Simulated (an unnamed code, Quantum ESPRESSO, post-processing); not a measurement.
Computed results, one entry a study. Some values are withheld and marked by numbers in brackets.

```xyz
11
Lattice="7.500 0.000 0.000 0.000 7.500 0.000 0.000 0.000 24.115" Properties=species:S:1:pos:R:3 subject="Ballistic transmission: Cu chain with one N atom in line" method="plane-wave DFT, PBE, GBRV ultrasoft pseudopotentials (and 2 further levels or steps)" program="Quantum ESPRESSO 7.5, the unnamed code and post-processing" settings_of_one_run="cutoff 34 Ry, smearing, Marzari-Vanderbilt smearing, smearing width 0.01 Ry, SCF threshold 1.00e-7 Ry, gbrv-pbe-1.5 potentials, 1×1×3 k-mesh, mpi ranks 2, pools 1, omp threads 1" notes="This run has no spin polarisation although its electron count is odd. The geometry is as built, not relaxed, and the leads are short." conductance_by_pwcond_in_doubt="0.593 G₀" conductance_by_dft="[1]"
Cu    3.750    3.750    0.000
Cu    3.750    3.750    2.300
Cu    3.750    3.750    4.600
Cu    3.750    3.750    6.900
Cu    3.750    3.750    9.200
N     3.750    3.750   10.907
Cu    3.750    3.750   12.615
Cu    3.750    3.750   14.915
Cu    3.750    3.750   17.215
Cu    3.750    3.750   19.515
Cu    3.750    3.750   21.815
```

Q: Give the missing entries.

[1] conductance by the unnamed code (Cu chain with one N atom in line): 0.574 G₀. pwcond (PBE, GBRV ultrasoft) gives 0.593 G₀ and the unnamed code (PAW) 0.574 G₀ a cell at the Fermi level; the pwcond value is in doubt, since it shows channel counts that the second code doesn't bear out, a failure of the reduced basis or of the integration along z.

Measured cost of this study's runs, whether or not they are used above (PBE, Cu10N, 11 atoms), on shared hosts:

| program | run | k-mesh | cutoff | hardware | runs | wall time |
| --- | --- | --- | --- | --- | --- | --- |
| unnamed code | SCF and transmission | 1×1×4 | 420 eV | 2 threads of Arm Neoverse V2 | 1 | 2.1 min |

Each time is that of one step. Some steps read the files of earlier runs, which need not all be listed here.

[Logs are printed without paths, hosts, clocks, repeated set-up lines and the standing remarks that a program may print on its own settings, such as how far it seeks lower states.]

[Hosts, paths, dates, database ids (printed as entryN), source tags and the programs' standing remarks are cut or masked in the printed files.]

[Maps of the electrostatic potential energy from the unnamed code leave out the sawtooth potential of an applied field or a dipole correction, so their vacuum need not be flat; planar profiles and work functions include it.]
